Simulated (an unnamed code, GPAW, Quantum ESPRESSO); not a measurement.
# Simulated XPS, UPS and emission spectra of Al2Cu, part 2 of 7

Wanted: projected DOS of Al2Cu, weighted into photoemission and X-ray emission spectra, at several levels of theory.

unnamed code, Quantum ESPRESSO 7.5 and GPAW 26.7.0; DFT, LDA, plane-wave PAW, default files, scalar-relativistic (the session's first sound run).

So far: The structure; The base run.

### Step 2. The base run (continued)

Valence density in the ab plane of the conventional cell at fractional z = 0.000, with atoms of Al within 0.2 Å of it. It is the smooth field of the valence electrons, not physical close to the nuclei.

Values in e/Å³, 9 rows by 16 columns, each cell a mean:
```
0.29 0.26 0.21 0.17 0.15 0.14 0.16 0.20 0.24 0.19 0.13 0.14 0.21 0.24 0.25 0.28
0.22 0.24 0.21 0.18 0.15 0.12 0.12 0.16 0.19 0.12 0.07 0.08 0.16 0.20 0.18 0.19
0.19 0.14 0.09 0.09 0.15 0.18 0.16 0.18 0.21 0.22 0.19 0.17 0.15 0.13 0.13 0.16
0.22 0.16 0.10 0.11 0.20 0.24 0.24 0.26 0.27 0.25 0.21 0.17 0.14 0.13 0.15 0.19
0.25 0.22 0.18 0.17 0.19 0.21 0.25 0.31 0.33 0.28 0.24 0.21 0.19 0.17 0.20 0.24
0.20 0.15 0.12 0.12 0.15 0.19 0.23 0.25 0.24 0.22 0.22 0.22 0.12 0.08 0.10 0.18
0.18 0.14 0.14 0.15 0.15 0.15 0.18 0.21 0.18 0.15 0.15 0.17 0.13 0.11 0.14 0.19
0.22 0.20 0.21 0.20 0.11 0.07 0.08 0.16 0.19 0.14 0.12 0.13 0.16 0.20 0.23 0.24
0.31 0.28 0.24 0.22 0.18 0.15 0.19 0.24 0.24 0.20 0.17 0.16 0.17 0.20 0.25 0.30
```
Columns run along a (6.1 Å), rows up along b (6.1 Å), edges of the conventional cell, whose origin can differ from the input's. Atoms in or near the plane, at fractional coordinates: Al at (0.66, 0.84), Al at (0.84, 0.34), Al at (0.34, 0.16), Al at (0.16, 0.66).

Electrostatic potential energy in the ab plane of the conventional cell at fractional z = 0.000, with atoms of Al within 0.2 Å of it. With pseudopotentials it is smooth inside the atoms' cores, unlike the true potential.

Values in eV, 9 rows by 16 columns, each cell a mean:
```
 9 10 11 11 10 10 10  9  2 -6 -5 -6 -3  7 10 10
 9  4  1  2  7 10 11  9 -3 -6  3  0 -8  4 10 11
-1 -6  0 -3 -7  5 11 11  7  0 -3 -3  3  9 11  9
 0 -6 -2 -4 -5  5 10 10 10 10 10 11 11 11 11  9
 7  5  3  4  8 10 10  9  9 10 10  8  1 -2 -1  4
 5 11 11 11 10  9  9 10 11 11  8 -3 -6  3 -2 -7
 7 11 10  3 -5 -5 -5  0  8 11  9  1 -7 -4 -5 -4
11 11  8 -4 -5  5  0 -7  5 11 11 10  7  6  6  9
 9 10 10  5 -3 -5 -4  1  8  8  7  8 10 11 11  9
```
Columns run along a (6.1 Å; values clipped at the 3rd and 97th percentile), rows up along b (6.1 Å), edges of the conventional cell, whose origin can differ from the input's. Atoms in or near the plane, at fractional coordinates: Al at (0.66, 0.84), Al at (0.84, 0.34), Al at (0.34, 0.16), Al at (0.16, 0.66).

The spectra weight each projected shell by its atomic cross section (Dirac–Hartree–Slater) and angular factor, for linear light with the analyser at 30° from the polarisation. Broadening, on top of any smearing of the DOS itself: a Gaussian of 0.15 eV and a Lorentzian of 0.05 eV plus 0.05 times the binding energy (full widths), Fermi edge at 300 K. Curves are cut 10 eV under the photon energy, above any shell that the free atom's threshold puts out of reach, or at the lower edge of the window: 11.2 eV at 21.2 eV, 12.2 eV at 40.8 eV, 12.2 eV at 400 eV, 12.2 eV at 1486.7 eV and 12.2 eV at 5414.7 eV. A star in tables and legends marks shells that hold the states left over by the projection (1.0 % of the filled ones), a stand-in for orbitals that the files don't project on. Dipole terms alone, which is rough above 3 keV; no background, satellites or final-state effects.

How the area divides among the shells (%):

| shell | 21.2 eV | 40.8 eV | 400 eV | 1486.7 eV | 5414.7 eV |
| --- | --- | --- | --- | --- | --- |
| Cu 4s | 0.5 | 0.5 | 0.5 | 3.0 | 18.1 |
| Cu 3d | 86.7 | 87.3 | 95.1 | 84.1 | 43.3 |
| Al 3s | 9.2 | 6.0 | 2.7 | 11.0 | 36.8 |
| Al 3p | 3.3 | 6.1 | 1.7 | 1.9 | 1.5 |

Cross sections used, in Mb an electron:

| shell | 21.2 eV | 40.8 eV | 400 eV | 1486.7 eV | 5414.7 eV |
| --- | --- | --- | --- | --- | --- |
| Cu 4s | 0.027 | 0.035 | 0.0027 | 2.8e-4 | 1.9e-5 |
| Cu 3d | 0.80 | 1.00 | 0.051 | 8.0e-4 | 5.5e-6 |
| Al 3s | 0.15 | 0.15 | 0.0054 | 3.5e-4 | 1.3e-5 |
| Al 3p | 0.070 | 0.10 | 0.0019 | 4.0e-5 | 4.4e-7 |

At this lattice the functional leaves a pressure of -6.5 GPa, which narrows the bands against the functional's own equilibrium. At the Fermi level the DOS is 2.02 states/eV a cell, and on the broadened curves Al 3p holds 59 % of the total there.

### Step 3. With PBEsol

This step: DFT, PBEsol, plane-wave PAW, default files, scalar-relativistic (unnamed code).

The run is repeated with PBEsol on the same cell, to see how much the levels hang on the functional.

input.yaml reads:

```yaml
crystal:
  lattice:
    - [-3.0335, 3.0335, 2.4385]
    - [3.0335, -3.0335, 2.4385]
    - [3.0335, 3.0335, -2.4385]
  atoms:
    - { symbol: Cu, position: [0.25, 0.25, 0.0] }
    - { symbol: Cu, position: [0.75, 0.75, 0.0] }
    - { symbol: Al, position: [0.3419, 0.1581, 0.5] }
    - { symbol: Al, position: [0.8419, 0.3419, 0.1838] }
    - { symbol: Al, position: [0.6581, 0.8419, 0.5] }
    - { symbol: Al, position: [0.1581, 0.6581, 0.8162] }
kpoints:
  mp_grid: { grid: [10, 10, 10] }
  band_path:
    path:
      - [[0.0, 0.0, 0.0], [0.0, 0.0, 0.5], [-0.5, 0.5, 0.5], [0.0, 0.0, 0.0], [0.411546, 0.411546, -0.411546]]
      - [[-0.411546, 0.588454, 0.411546], [-0.5, 0.5, 0.5]]
      - [[0.0, 0.0, 0.5], [0.25, 0.25, 0.25], [0.0, 0.5, 0.0], [0.0, 0.0, 0.0]]
    npoints: 11
scf:
  occupations: { method: fermi_dirac, width: 0.05 }
  n_extra_bands: 16
hamiltonian:
  xc: pbesol
  pseudopotentials: { kind: paw }
output:
  forces: true
  stress: true
  dos:
    projected: true
    de: 0.05
    e_range: [-36, 12]
    nscf_kmesh: { grid: [16, 16, 16] }
  fatbands: true
```

Command:

```sh
$ dft run input.yaml --threads 4 --pin off --max-ram 12288MiB --backend cpu --events-out ev --progress --plain --runs-dir out
```

Numbers of over 12 decimals in the logs are rounded to 6 here.

The log of the run:

```text
[...]
Crystal: 6 atoms, lattice volume = 89.758 Å³
Basis set: ecut = 420 eV, 1729 PW (Γ), exchange–correlation on 72×72×72 points (8 copies of the dense FFT grid, shifted against one another)
Bands: 41, of which v1, the nominal top of the filled ones, is band 25 counted from 1 (24 counted from 0)
Symmetry: 16 space group operations
[...]
k-points: 102 of 1000
[...]
SCF iter   1: F=—  HF=-15276.768911 eV  |F-HF|=—  |Δ(HF+E_count)|=         —  Δρ=4.76e-3  dr2=1.27e-2  ethr=1.77e-3  ⟨swp⟩=6.0  Hψ=19080  notcnv=0  defer=524
[...]
SCF iter   6: F=-15276.763355 eV  HF=-15276.763355 eV  |F-HF|=1.25e-8  |Δ(HF+E_count)|=   1.53e-7  Δρ=4.83e-6  dr2=2.04e-8  ethr=2.00e-10  ⟨swp⟩=11.0  Hψ=23535  notcnv=0
SCF 1 converged in 6 iterations: F = -15276.763355 eV  dr2 = 2.04e-8
[...]
NSCF: frozen V_eff on 91 k-points
[...]
SCF converged after 6 iterations
Free energy (F): -15276.763355 eV
[...]
Internal energy: -15276.747403 eV  (E = F + TS)
E sigma→0 (E₀):  -15276.755379 eV
Entropy (-TS):   -0.015952 eV (-2.659 meV/atom)
Fermi energy:    10.199571 eV
[...]
--- Forces (eV/Å), atoms counted from 1 ---
  atom   1  Cu    -0.00000000     0.00000000     0.00000000
  atom   2  Cu    -0.00000000     0.00000000     0.00000000
  atom   3  Al     0.06837123    -0.06837123     0.00000000
  atom   4  Al    -0.06837123    -0.06837123     0.00000000
  atom   5  Al    -0.06837123     0.06837123     0.00000000
  atom   6  Al     0.06837123     0.06837123     0.00000000
  max |Σ_I F_I| component: 2.78e-17 eV/Å
--- Stress (GPa, compression-positive) ---
       -3.524138       0.000000      -0.000000
        0.000000      -3.524138       0.000000
       -0.000000      -0.000000      -3.611389
  P = ⅓ Tr σ = -3.5532 GPa (-35.532 kbar)
--- Band table (eV; the first three rows and the last of 102) ---
  k-point 0: bands = [... 21 lower, 8.2168, 8.8434, 9.0373, 9.0373, 9.4076, 9.8492, 10.2708, 11.6538, ... 12 higher]
  k-point 1: bands = [... 21 lower, 8.6498, 8.6616, 8.7235, 9.1307, 9.5288, 10.1435, 10.7170, 11.8933, ... 12 higher]
  k-point 2: bands = [... 21 lower, 8.2353, 8.2390, 8.8500, 9.3140, 9.4307, 11.3459, 11.6024, 12.5019, ... 12 higher]
  k-point 101: bands = [... 21 lower, 7.0528, 7.0528, 8.4420, 12.7212, 13.1357, 13.1357, 13.5556, 14.2000, ... 12 higher]
```

Elapsed: 11 s, on 4 threads of Intel Xeon Platinum 8488C (Sapphire Rapids), shared host; peak memory 0.87 GiB.

Numbers from this step:

```yaml
free_energy: -15276.7634 eV
energy_at_zero_smearing: -15276.7554 eV
smearing_term_ts: 0.01595 eV
fermi_energy: 10.20 eV
pressure: -3.553 GPa
share_of_occupied_states_in_no_projected_shell: 0.0101 of the occupied states in the window
dos_at_the_fermi_level: 2.022 states/eV/cell
```

The electronic bands at the labelled points (eV, zero at the Fermi level; # counts the bands kept):

| point | #13 | #14 | #15 | #16 | #17 | #18 | #19 | #20 |
| --- | --- | --- | --- | --- | --- | --- | --- | --- |
| Γ | -2.92 | -1.98 | -1.36 | -1.16 | -1.16 | -0.79 | -0.35 | 0.07 |
| 0.45 of the way | -2.40 | -2.09 | -2.08 | -1.33 | -0.84 | -0.81 | 1.47 | 1.68 |
| X | -2.81 | -2.76 | -1.45 | -1.27 | -0.97 | -0.63 | 0.78 | 1.23 |
| 0.45 of the way | -3.15 | -3.14 | -2.70 | -2.02 | 0.17 | 0.38 | 3.48 | 3.60 |
| M | -3.28 | -3.15 | -3.15 | -1.76 | 2.52 | 2.93 | 2.93 | 3.35 |
| 0.45 of the way | -3.15 | -3.15 | -1.91 | -1.75 | 0.26 | 0.57 | 1.61 | 2.22 |
| Γ | -2.92 | -1.98 | -1.36 | -1.16 | -1.16 | -0.79 | -0.35 | 0.07 |
| 0.55 of the way | -3.10 | -3.10 | -2.88 | -1.06 | -1.06 | -1.05 | 0.04 | 4.22 |
| Z | -3.25 | -3.18 | -3.18 | -1.02 | 1.48 | 1.76 | 1.76 | 2.06 |
| jump to Z0 | -3.25 | -3.18 | -3.18 | -1.02 | 1.48 | 1.76 | 1.76 | 2.06 |
| 0.55 of the way | -3.28 | -3.16 | -3.16 | -1.62 | 2.22 | 2.57 | 2.57 | 2.84 |
| M | -3.28 | -3.15 | -3.15 | -1.76 | 2.52 | 2.93 | 2.93 | 3.35 |
| jump to X | -2.81 | -2.76 | -1.45 | -1.27 | -0.97 | -0.63 | 0.78 | 1.23 |
| 0.45 of the way | -3.33 | -3.32 | -0.85 | -0.83 | 0.79 | 0.99 | 1.24 | 1.42 |
| P | -3.68 | -3.68 | 0.40 | 0.40 | 0.76 | 0.76 | 1.86 | 1.86 |
| 0.45 of the way | -3.52 | -3.52 | -1.02 | -1.02 | 0.40 | 0.40 | 2.60 | 2.60 |
| N | -3.04 | -3.04 | -2.55 | -2.55 | 0.23 | 0.23 | 4.02 | 4.02 |
| 0.45 of the way | -3.04 | -2.62 | -2.52 | -2.17 | -0.61 | 0.11 | 1.01 | 2.19 |
| Γ | -2.92 | -1.98 | -1.36 | -1.16 | -1.16 | -0.79 | -0.35 | 0.07 |

Of the projections kept (Cu s, Cu d, Al s, Al p, not projected), the largest for each band there; the rest of the weight can lie on other orbitals:

| point | #13 | #14 | #15 | #16 | #17 | #18 | #19 | #20 |
| --- | --- | --- | --- | --- | --- | --- | --- | --- |
| Γ | Al p 0.78 | Al p 0.59 | Al p 0.91 | Al p 0.97 | Al p 0.97 | Al p 0.79 | Al s 0.84 | Al p 0.88 |
| X | Al p 0.52 | Al p 0.99 | Al p 0.96 | Al p 0.92 | Al s 0.77 | Al p 0.45 | Al p 0.42 | Cu s 0.33 |
| M | Cu d 0.82 | Cu d 1.00 | Cu d 1.00 | Cu d 0.69 | Al p 0.73 | Al p 0.69 | Al p 0.69 | Al p 0.89 |
| Γ | Al p 0.78 | Al p 0.59 | Al p 0.91 | Al p 0.97 | Al p 0.97 | Al p 0.79 | Al s 0.84 | Al p 0.88 |
| Z | Cu d 0.81 | Cu d 0.98 | Cu d 0.98 | Al p 0.36 | Al p 0.62 | Al p 0.52 | Al p 0.52 | Al p 0.48 |
| Z0 | Cu d 0.81 | Cu d 0.98 | Cu d 0.98 | Al p 0.36 | Al p 0.62 | Al p 0.52 | Al p 0.52 | Al p 0.48 |

The two runs compared:

| quantity | this run | base run | difference |
| --- | --- | --- | --- |
| DOS at the Fermi level (states/eV/cell) | 2.0223 | 2.0243 | -0.00200 |

Of the bands kept, 5 cross the Fermi level on this path.

### Step 4. A coarser DOS mesh

This step: DFT, LDA, plane-wave PAW, default files, scalar-relativistic (unnamed code).

A coarser mesh is cheaper; this run shows what it does to the DOS. The DOS is also smeared by Gaussians here, in place of tetrahedra.

input.yaml, the sections that differ from step 3:

```yaml
kpoints:
  mp_grid: { grid: [10, 10, 10] }
hamiltonian:
  xc: lda
  pseudopotentials: { kind: paw }
output:
  forces: true
  stress: true
  dos:
    projected: true
    de: 0.05
    e_range: [-36, 12]
    nscf_kmesh: { grid: [6, 6, 6] }
    method: { smearing: { sigma: 0.1, scheme: gaussian } }
# crystal, scf: as in step 3
```

The log of the run:

```text
[...]
Crystal: 6 atoms, lattice volume = 89.758 Å³
Basis set: ecut = 420 eV, 1729 PW (Γ)
Bands: 41, of which v1, the nominal top of the filled ones, is band 25 counted from 1 (24 counted from 0)
Symmetry: 16 space group operations
[...]
k-points: 102 of 1000
[...]
SCF iter   1: F=—  HF=-15163.988588 eV  |F-HF|=—  |Δ(HF+E_count)|=         —  Δρ=5.43e-3  dr2=2.93e-2  ethr=1.77e-3  ⟨swp⟩=5.9  Hψ=18949  notcnv=0  defer=540
[...]
SCF iter   7: F=-15163.975855 eV  HF=-15163.975855 eV  |F-HF|=5.40e-9  |Δ(HF+E_count)|=   5.52e-8  Δρ=4.13e-6  dr2=1.22e-8  ethr=2.00e-10  ⟨swp⟩=11.1  Hψ=21805  notcnv=0
SCF 1 converged in 7 iterations: F = -15163.975855 eV  dr2 = 1.22e-8
[...]
SCF converged after 7 iterations
Free energy (F): -15163.975855 eV
[...]
Internal energy: -15163.959865 eV  (E = F + TS)
E sigma→0 (E₀):  -15163.967860 eV
Entropy (-TS):   -0.015990 eV (-2.665 meV/atom)
Fermi energy:    10.027283 eV
[...]
--- Forces (eV/Å), atoms counted from 1 ---
  atom   1  Cu    -0.00000000     0.00000000     0.00000000
  atom   2  Cu     0.00000000    -0.00000000     0.00000000
  atom   3  Al     0.08994406    -0.08994406    -0.00000000
  atom   4  Al    -0.08994406    -0.08994406    -0.00000000
  atom   5  Al    -0.08994406     0.08994406    -0.00000000
  atom   6  Al     0.08994406     0.08994406    -0.00000000
  max |Σ_I F_I| component: 1.39e-17 eV/Å
--- Stress (GPa, compression-positive) ---
       -6.436678       0.000000      -0.000000
        0.000000      -6.436678      -0.000000
        0.000000       0.000000      -6.497051
  P = ⅓ Tr σ = -6.4568 GPa (-64.568 kbar)
--- Band table (eV; the first three rows and the last of 102) ---
  k-point 0: bands = [... 21 lower, 8.0397, 8.6991, 8.8973, 8.8973, 9.2631, 9.5946, 10.1411, 11.4541, ... 12 higher]
  k-point 1: bands = [... 21 lower, 8.4893, 8.5012, 8.5864, 8.9832, 9.3587, 9.9235, 10.5841, 11.6949, ... 12 higher]
  k-point 2: bands = [... 21 lower, 8.0837, 8.1009, 8.6810, 9.1518, 9.2267, 11.1634, 11.4656, 12.3113, ... 12 higher]
  k-point 101: bands = [... 21 lower, 6.8308, 6.8308, 8.2482, 12.5282, 12.9848, 12.9848, 13.3920, 13.9590, ... 12 higher]
```

It took 3.9 s on 4 threads; peak memory 0.63 GiB.

This step gave:

| Item | Value |
| --- | --- |
| free energy | -15163.9759 eV |
| energy at zero smearing | -15163.9679 eV |
| smearing term TS | 0.01599 eV |
| Fermi energy | 10.03 eV |
| pressure | -6.457 GPa |
| share of occupied states in no projected shell | 0.0096 of the occupied states in the window |
| DOS at the Fermi level | 2.446 states/eV/cell |

Maxima picked by a test of local sharpness, so broad peaks and shoulders can be missing; peaks within 0.45 eV of a curve's cut are left out. Valence peaks, by row:

| photon energy (eV) | binding energy (eV) | height (% of the maximum within 13 eV) | main shell | its share (%) |
| --- | --- | --- | --- | --- |
| 21.2 | 3.95 | 100 | Cu 3d | 98.23 |
| 100 | 3.95 | 100 | Cu 3d | 99.09 |
| 900 | 3.95 | 100 | Cu 3d | 98.52 |
| 1487 | 3.95 | 100 | Cu 3d | 97.44 |
| 5950 | 8.75 | 17.38 | Al 3s | 50.25 |
| 5950 | 7.65 | 21.05 | Al 3s | 57.56 |
| 5950 | 3.95 | 100 | Cu 3d | 83.85 |
| 5950 | 1.65 | 22.52 | Al 3s | 50.38 |
| 5950 | 0.4 | 22.93 | Al 3s | 61.93 |

Spectra as before, but with a recipe of its own (widths, and in some runs the light), which changes peak heights and what is resolved: Gaussian 0.35 eV, Lorentzian 0.2 eV plus 0.03 times the binding energy, unpolarised light, analyser at 90°, Fermi edge at 300 K; some photon energies differ too.

The two runs compared:

| quantity | this run | base run | difference |
| --- | --- | --- | --- |
| DOS at the Fermi level (states/eV/cell) | 2.4459 | 2.0243 | 0.422 |

[end of part 2 of 7]

[Logs are printed without paths, hosts, clocks, repeated set-up lines and the standing remarks that a program may print on its own settings, such as how far it seeks lower states.]

[Hosts, paths, dates, database ids (printed as entryN), source tags and the programs' standing remarks are cut or masked in the printed files.]

[Maps of the electrostatic potential energy from the unnamed code leave out the sawtooth potential of an applied field or a dipole correction, so their vacuum need not be flat; work functions include it.]

[Peak lists hold at most the 14 tallest peaks of each spectrum; further lines can be left out.]
